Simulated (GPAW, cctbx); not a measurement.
# Bonding in PbO2 as X-rays see it

Aim: compute the bonding part of the density of PbO2, find which reflections carry it, and see how it biases an ordinary refinement.

The structure was built from the rutile structure type, with a starting volume within about 10 % of a database entry's, and then relaxed; it need not be the stable form. All numbers below are calculated.

**1. Find the equilibrium geometry**

The density hangs on the geometry, so cell and atoms are relaxed first, with the symmetry held. The cutoff is set higher than for the density because stress converges slowly with plane waves.

Settings: GPAW 26.7.0, PBE, 900 eV, 4×3×3 k-points (along the axes of the calculation cell), Fermi–Dirac width 0.05 eV, BFGS to 0.03 eV/Å.

```text
cell
1.0
     0.000000000    0.000000000    3.432755689
     5.201144983    0.000000000    0.000000000
     0.000000000    5.201144983    0.000000000
Pb O
2 4
Direct
0.000000000 0.000000000 0.000000000
0.500000000 0.500000000 0.500000000
0.000000000 0.304000000 0.304000000
0.000000000 0.696000000 0.696000000
0.500000000 0.196000000 0.804000000
0.500000000 0.804000000 0.196000000
```

```console
$ OMP_NUM_THREADS=1 mpirun -n 4 gpaw python run.py > gpaw.log
```

```text
BFGS:    0      -33.391235        0.584585
BFGS:    1      -33.414641        0.538060
BFGS:    2      -33.484126        0.252107
BFGS:    3      -33.488434        0.207357
...
BFGS:   10      -33.511004        0.129186
BFGS:   11      -33.513041        0.059983
BFGS:   12      -33.513767        0.021510
cell  3.4409 5.0543 5.0543  90.00 90.00 90.00
volume 87.899 A^3, largest force 0.016 eV/A, largest stress 0.12 GPa
```

After 12 steps the volume has changed by -5.3 % and the energy by -0.123 eV; the largest stress left is 0.12 GPa. It took 1.8 min on 4 cores of Arm Neoverse V2 (shared host), peak memory 1.2 GiB.

Relaxed structure: P4_2/mnm (no. 136), a = 5.0543 Å, b = 5.0543 Å, c = 3.4409 Å, α = 90.00°, β = 90.00°, γ = 90.00°.

| atom | mult. | x | y | z |
| --- | --- | --- | --- | --- |
| Pb1 | 2 | 0 | 0 | 0 |
| O1 | 4 | 0.3080 | 0.3080 | 0 |

**2. The all-electron density**

X-rays see the whole electron density, so the PAW density is rebuilt with its core regions. Subtracting spherical free atoms from the same code cancels the cores and leaves the deformation density Δρ, the part due to bonding.

Settings: PBE, 550 eV, 6×4×4 k-points (along the axes of the calculation cell), Fermi–Dirac width 0.05 eV; primitive cell of 6 atoms.

```console
$ OMP_NUM_THREADS=1 mpirun -n 4 gpaw python run.py > gpaw.log
```

```text
|iter:   1|       0s |  -37.856907 | +0.24 |       |
|iter:   2|       1s |  -36.386683 | -1.15 | -0.88 |
|iter:   3|       1s |  -32.755966 | -0.46 | -0.94 |
...
|iter:   8|       6s |  -32.728800c| -5.00 | -3.25 |
|iter:   9|       7s |  -32.728802c| -6.78 | -4.15c|
|iter:  10|       7s |  -32.728802c| -7.88c| -4.58c|
```

```text
grid (40, 56, 56)  electrons 196.000  moved by bonding 1.902 e
deformation density beyond 0.5 A of the nuclei: max 0.315, min -0.121 e/A^3
atom        x       y       z   Voronoi charge  moment
Pb1    0.0000  0.0000  0.0000      0.537       0.00
Pb2    0.5000  0.5000  0.5000      0.537       0.00
O 3    0.0000  0.3080  0.3080     -0.269       0.00
O 4    0.0000  0.6920  0.6920     -0.269       0.00
O 5    0.5000  0.1920  0.8080     -0.269       0.00
O 6    0.5000  0.8080  0.1920     -0.269       0.00
mean inner potential of superposed free atoms 18.863 V
total magnetic moment 0.000 muB
```

Deformation density in a plane through the shortest contact of the Pb atom at the origin, in 0.01 e/Å³ (clipped at ±99); x from -1.6 to 3.8 Å, y from 2.4 down to -2.4 Å:

```text
  0  11   1   .   .   7   1  -4  -5  -3  -3  -4  -8 -10  -4  -1
  0  11   .   .   .   3   1  -2  -3  -3  -4  -6 -11   5   .   .
 -4   4   4   8  14   6  -1  -3  -3  -3  -4  -7 -11   6   .   .
 -3  -2   1   7   6  -1  -4  -4  -3  -2  -2  -3  -7   1  11   3
  1  -3  -6  -8  -5  -6 -10  -6  -1   3   3   7   7  -4 -10 -12
  6   2  -9   0   .   .   0  -7   6   9   .   .  12   4  -4  -6
 13   8  -6  18   .   .  16  -6   9  12   .   .   0   3  -2  -3
  8   4  -8   2   .   .  -3  -8   3   6   .   .   8   3  -2  -3
  2  -2  -7 -10  -6  -5  -8  -5  -2   2   7  12   7  -1  -4  -3
 -2  -3  -5  -4   0   7   6   1  -2  -3  -3  -4  -6  -8  -7  -4
 -3  -3  -2   0   7  14   7   4   3  -5 -10   4  15   0 -10  -2
 -3  -3  -2   1   4   .   .  -2  11  -2   0   .   .   .  -2   1
 -3  -5  -4   2   8   .   .   5  10  -2  -1   .   .   8  -6   0
```

Atoms in or within 0.15 Å of the plane: Pb (2.7, -2.1), Pb (0.0, 0.0), Pb (3.6, 1.7), O (2.2, 0.0), O (-0.5, 2.1), O (0.5, -2.1) Å. Dots mark points within about 0.45 Å of a nucleus; large values next to them are atomic features.

O gains most (-0.27 e) and Pb loses most (+0.54 e), as electronegativity suggests. Such charges fall far short of formal ones, since overlapping free atoms already put density on their neighbours. Along the shortest contact from the Pb atom at the map's origin, Pb–O at 2.20 Å, Δρ is +0.01 e/Å³ at the midpoint; the highest value on the line, +0.18, lies at the edge of the range, 0.5 Å from Pb, and is an atomic rather than a bond feature: little piles up between the atoms. At the midpoints of other shortest contacts it is -0.03 (O–O, 2.75 Å) e/Å³. Point values carry grid noise of about 0.01 e/Å³. The run needed 10 iterations, 13 s.

**3. Structure factors**

The Fourier components of Δρ, added to those of the free atoms, give the static X-ray structure factors; the Mott–Bethe relation turns them into the Fourier components V of the potential that fast electrons feel.

```text
static structure factors of the conventional cell: F in electrons, V (Mott-Bethe) in volts
   h  k  l      d  |F| table  |F| free   |F| DFT   change   |V| free  |V| DFT  change %
   1  1  0  3.5739   152.305   152.169   151.932   -0.236    10.584   10.741      1.5
   1  0  1  2.8443   134.441   134.421   133.842   -0.578     7.670    7.914      3.2
   2  0  0  2.5271   122.525   122.577   121.901   -0.676     5.842    6.067      3.9
   1  1  1  2.4788    19.537    19.408    20.406    0.998     2.734    2.414    -11.7
   2  1  0  2.2604    13.108    13.026    13.625    0.599     1.832    1.673     -8.7
   2  1  1  1.8892   133.639   133.591   134.004    0.413     7.242    7.165     -1.1
   2  2  0  1.7870   136.170   136.109   136.384    0.274     7.612    7.566     -0.6
   0  0  2  1.7205   141.674   141.595   142.136    0.541     8.397    8.314     -1.0
   3  1  0  1.5983   116.571   116.562   116.695    0.134     4.971    4.953     -0.4
   2  2  1  1.5859     6.899     6.885     6.917    0.032     0.956    0.952     -0.4
   1  1  2  1.5502   122.062   122.036   122.181    0.145     5.767    5.749     -0.3
   3  0  1  1.5131   132.177   132.138   132.327    0.189     7.196    7.173     -0.3
   3  1  1  1.4496     6.097     6.095     6.054   -0.041     0.840    0.845      0.5
   2  0  2  1.4222   105.691   105.660   105.700    0.040     3.634    3.630     -0.1
```

The largest X-ray change is +1.00 e on 111, 5.1 % of |F|. For electrons V goes as (Z − F)/g², so a change of F counts against Z − F, which is small at low angle and wherever the atoms' terms cancel: |V| of 111 moves by -11.7 % (2.73 to 2.41 V) against +5.1 % in |F|. The tabulated Hartree–Fock atoms differ from the free DFT atoms by up to 0.14 e, so the choice of reference atom matters too.

**4. Which functional?**

The same geometry is run with other functionals, to see whether the bonding signal is larger than the spread between approximations. Free atoms are LDA for LDA and PBE otherwise. Any other changed setting is in the row's label.

```csv
run,ΔF 111 (e),ΔF 200 (e),ΔF 210 (e),q(O) (e),moved (e),time
PBE,+0.998,-0.676,+0.599,-0.269,1.902,13 s
LDA,+0.925,-0.632,+0.551,-0.261,1.782,12 s
RPBE,+1.037,-0.694,+0.623,-0.272,1.985,13 s
```

At the base's settings ΔF(111) spans +0.925 to +1.037 e, a spread of 11 % of the PBE value; over the three listed reflections the spread is at most 12 %, so sign and size hold across the functionals. Times are from shared hosts.

**5. Refining ordinary atoms against data with bonding**

Routine crystallography fits spherical atoms. To see the bias, intensities are simulated from tabulated atoms plus the DFT change ΔF, so that bonding alone can misfit (3798 reflections of the full sphere, merged to the counts below, to 0.45 Å, 1 % proportional noise plus counting noise, assumed isotropic U as listed, Δρ smeared by the mean U) and refined with cctbx over different ranges.

| range | data | R1 | GooF | U Pb1 (true 0.0022) | U O1 (true 0.0047) | largest shift (Å) | Δρ max, min (e/Å³) |
| --- | --- | --- | --- | --- | --- | --- | --- |
| all data | 304 | 0.0030 | 1.18 | 0.0022 | 0.0047 | 0.0002 | 0.85, -0.32 |
| low resolution, d > 0.84 | 53 | 0.0035 | 1.89 | 0.0023 | 0.0049 | 0.0006 | 0.34, -0.18 |
| high order, d < 0.75 | 230 | 0.0028 | 0.97 | 0.0022 | 0.0047 | 0.0004 | 0.50, -0.30 |
| occupancies free, d > 0.7 | 88 | 0.0029 | 1.34 | 0.0022 | 0.0063 | 0.0004 | 0.29, -0.19 |

With all data GooF is 1.18, diluted by the many high-angle data; the misfit shows at low resolution; the top residual peak lies 0.37 Å from O and 2.18 Å from Pb. No U is off by more than 3 s.u. at low resolution. With Pb1 held at 1 and the scale free, the other occupancies refine to O1 1.037(0.006), on sites that are all full: they absorb part of the misfit, and only ratios to the fixed site mean anything.

**6. Answer**

Bonding moves 1.90 e in the primitive cell of PbO2 and changes the structure factors of the conventional cell in the table above by at most 1.00 e (111, 5.1 %). The shortest bond, Pb–O, has Δρ = +0.01 e/Å³ at its midpoint. At the base's settings ΔF(111) spans +0.925 to +1.037 e, a spread of 11 % of the PBE value; over the three listed reflections the spread is at most 12 %, so sign and size hold across the functionals. With all data GooF is 1.18, diluted by the many high-angle data. Limits: static density, frozen cores, no spin–orbit coupling.

[Outputs are excerpts: Python notices, other lines and further rows are left out; steps that failed or that the build refused (PBEsol, TPSS) are not shown.]

[Logs are printed without paths, hosts, clocks, repeated set-up lines and the standing remarks that a program may print on its own settings, such as how far it seeks lower states.]
